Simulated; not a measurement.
# Be2Si (model cell, started as cuprite), mode at q = (-0.5, -0.5, -0.5) of 96.7i cm⁻¹, pattern of space group no. 141: energy from the parent against largest atomic shift, fitted and tested on a withheld row

System: Be2Si (model cell, started as cuprite), mode at q = (-0.5, -0.5, -0.5) of 96.7i cm⁻¹, pattern of space group no. 141, 4 Si and 8 Be in the cell. Cell as run: a = 6.964, b = 6.964, c = 6.964 Å, angles 90.0, 60.0, 60.0°, 12 atoms. From the study “Be2Si (model cell, started as cuprite): following an unstable mode”.

Method: DFT PBEsol, scalar-relativistic, plane waves, PAW. Settings shared by all rows: cutoff 420 eV, 6×6×6 k-mesh. Each path keeps the symmetry of its pattern, so a lower phase may lie along a pattern not tried. The starting cell was built on a prototype and not taken from a measurement, so the phase need not exist.

Results; the value marked ? is withheld:

| largest atomic shift (Å) | energy from the parent (meV/atom) |
| --- | --- |
| 0 | 0.00 |
| 0.04 | -0.20 |
| 0.08 | -0.80 |
| 0.14 | -2.42 |
| 0.22 | -5.72 |
| 0.32 | -11.10 |
| 0.45 | -17.97 |
| 0.6 | ? |

**Question.** Choose a law, fit it, and give the withheld energy from the parent (largest atomic shift = 0.6 Å).

**Law.** Measured from the parent, where it is zero, the energy is expanded in even powers of the amplitude, as for a mode whose two signs are alike. In symbols, E = c2 u² + c4 u⁴ + c6 u⁶, with energy from the parent in meV/atom.

**Fit.** Least squares on 6 rows gives c2 = -126.577, c4 = 168.08 and c6 = 92.6678.

| largest atomic shift (Å) | computed | fit | computed − fit |
| --- | --- | --- | --- |
| 0.04 | -0.20 | -0.202 | 0.002 |
| 0.08 | -0.80 | -0.803 | 0.003 |
| 0.14 | -2.42 | -2.416 | -0.004 |
| 0.22 | -5.72 | -5.722 | 0.002 |
| 0.32 | -11.10 | -11.100 | 0.000 |
| 0.45 | -17.97 | -17.970 | 0.000 |

The quadratic term is negative, so the parent is unstable along this mode; the fit's minimum lies at u = 0.549 Å, 20.3 meV/atom down.

**Prediction.** At largest atomic shift = 0.6 Å the law predicts -19.461 meV/atom. The computed value is -19.74 meV/atom, 0.279 below the prediction (1.4 % of it). The row lies beyond the fitted rows, so this is an extrapolation. The miss is 110 times the rms residual of the fit, 0.003.

So the prediction fails: the law follows the fitted rows but not this one.

Wall times in the study that this comes from, which may hold more runs than are used here (PBEsol, Be2Si, cutoff 420 eV), all on 8 threads of Arm Neoverse V2, shared host:

| run | atoms | k-mesh | q-mesh | runs | wall time |
| --- | --- | --- | --- | --- | --- |
| SCF | 6 | 4×4×4 | – | 1 | 0.81 s |
| cell relaxation | 6 | 6×6×6 | – | 2 | 1.2 to 1.5 s each |
| DFPT phonons | 6 | 6×6×6 | – | 1 | 8.6 s |
| DFPT phonons | 6 | 6×6×6 | 2×2×2 | 1 | 14 s |
| SCF | 12 | 6×6×6 | – | 8 | 0.94 to 1.5 s each |

[Hosts, paths, dates, database ids (printed as entryN), source tags and the programs' standing remarks are cut or masked in the printed files.]
